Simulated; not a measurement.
Two G0W0 runs on WS2 (2H monolayer).

The cell holds 3 atoms: 1 W and 2 S. Its edges and angles: a = 3.160 Å, b = 3.160 Å, c = 29.500 Å, α = 90.0°, β = 90.0°, γ = 120.0°. Vacuum lies along c.

```xyz
3
Lattice="3.1596 0.0000 0.0000 -1.5798 2.7363 0.0000 0.0000 0.0000 29.5000" Properties=species:S:1:pos:R:3
W     0.0000    1.8242   14.7500
S     1.5798    0.9121   16.3261
S     1.5798    0.9121   13.1739
```

The structure was relaxed with PBE-D3(BJ). The runs that relaxed it are not among those shown. Spin-orbit coupling is left out unless a run names it. PAW set soft_1, made with PBE.

The first (start PBE, 9×9×1 mesh, 494 empty bands, screening to 90 eV; 1 × NVIDIA H100 80GB HBM3 (shared by 6 runs) with 3 threads of AMD EPYC 7R13 (Zen 3), shared host) gave, on its mesh: starting gap 1.92 eV, G0W0 gap 2.75 eV, mean of 1 + 4πα/V (set by the cell height) 2.77, 61 s.

The second gave: starting gap 1.92 eV, G0W0 gap 2.76 eV, mean of 1 + 4πα/V (set by the cell height) 2.81, 27 s.

Question: What was changed in the input? Choose among start, files, mesh, bands and cutoff, frequency model or another key.

Changed: empty bands from 494 to 204 and screening cutoff (eV) from 90.0 to 50. The starting gap stayed, which rules out the functional and points to the GW step. Other changes could give like numbers; this is the one that was made.

Limits: not at the basis limit; coarse mesh for a sheet; no spin-orbit coupling.

[Paths, hosts, dates, memory and timing lines, banners, echoed tables and standing remarks are left out of the program output.]

[Logs are printed without paths, hosts, clocks, repeated set-up lines and the standing remarks that a program may print on its own settings, such as how far it seeks lower states.]

[Runs of the session that timed out or met a known fault of the program may be left out.]

[Cells called generated may have been cut or substituted from an entry of the Crystallography Open Database or the Materials Project.]

[Hosts, paths, dates, database ids (printed as entryN), source tags and the programs' standing remarks are cut or masked in the printed files.]
